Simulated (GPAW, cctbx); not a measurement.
# (TiN)2(TiC)2: what bonding does to one electron reflection, worked out

(TiN)2(TiC)2, P4/nmm (no. 129, origin choice 1), a = 3.0352 Å, b = 3.0352 Å, c = 8.6022 Å, α = 90.00°, β = 90.00°, γ = 90.00°.

```csv
atom,mult.,x,y,z
Ti1,2,1/2,0,0.8704
Ti2,2,1/2,0,0.3761
N1,2,0,1/2,0.8774
C1,2,0,1/2,0.3726
```

The cell is a (TiN)2(TiC)2 superlattice along [001] of the rock-salt type, started at the mean lattice constant and relaxed freely, with no substrate.

A DFT run (GPAW, PBE, 550 eV, 8×8×3 k-points (along the axes of the calculation cell), Fermi–Dirac width 0.1 eV) gives the static X-ray structure factor of 102 as 46.203 e for the conventional cell; superposed free atoms give 47.610 e. **Problem.** Find the Fourier component V of the crystal potential and the two-beam extinction distance at 300 kV in both cases.

**1. Geometry**

The cell volume is Ω = 79.25 Å³ and d(102) = 2.4799 Å, so g = 1/d = 0.4032 Å⁻¹.

**2. The nuclei**

Electrons feel nuclei as well as electrons, so the nuclear charges are summed with the same phases.

Phase sums Σ exp(2πi h·x), turned so that the total is real and positive: Ti +3.996, N -1.999, C -1.999. Then F_Z = 22 × (+3.996) + 7 × (-1.999) + 6 × (-1.999) = 61.93 e. The electron term has the same sign for this reflection.

**3. Mott–Bethe**

Poisson's equation, term by term, gives V = (e/4πε₀)(F_Z − F)/(πΩg²), with e/4πε₀ = 14.3996 V Å.

The prefactor is 14.3996 × 2.4799²/(π × 79.25) = 0.35570 V per electron. Free atoms: (61.93 − 47.610) × 0.35570 = 5.095 V. Crystal: (61.93 − 46.203) × 0.35570 = 5.595 V. F changes by -2.96 % and V by +9.8 %: the same 1.41 e is measured against F_Z − F = 14.3 e in place of F = 47.6 e.

**4. Extinction distance**

In the two-beam case ξ = 1/(λU) with U = 2γm₀eV/h², that is ξ = 150.41 V Å²/(γλV).

At 300 kV, λ = 0.01969 Å and γ = 1.5871. Free atoms: ξ = 945 Å. Crystal: ξ = 860 Å. The thickness fringes go as sin²(πt/ξ), so the two patterns slip by a quarter of a period when t|1/ξ₁ − 1/ξ₀| = 1/4, at t ≈ 240 nm. Thermal motion, absorption and many-beam coupling, left out here, change a real pattern.

**5. Answer**

V(102) is 5.60 V against 5.09 V, and ξ is 860 against 945 Å. Limits: static atoms, two beams; no Hubbard U on Ti.

Run times and hardware (Ti2CN), on shared hosts:

| program | run | level | atoms | k-mesh | cutoff | hardware | wall time |
| --- | --- | --- | --- | --- | --- | --- | --- |
| GPAW | relaxation | PBE | 8 | 7×7×3 | 900 eV | 4 MPI ranks of Arm Neoverse V1 | 3.7 min |
| GPAW | SCF and density | PBE | 8 | 8×8×3 | 550 eV | 4 MPI ranks of Arm Neoverse V1 | 33 s |
| cctbx | structure factors | – | – | – | – | 1 thread of Arm Neoverse V1 | 0.33 s |

Each time is that of one step. Some steps read the files of earlier runs, which need not all be listed here.

[Outputs are excerpts: Python notices, other lines and further rows are left out; steps that failed or that the build refused (PBEsol, TPSS) are not shown.]

[Logs are printed without paths, hosts, clocks, repeated set-up lines and the standing remarks that a program may print on its own settings, such as how far it seeks lower states.]
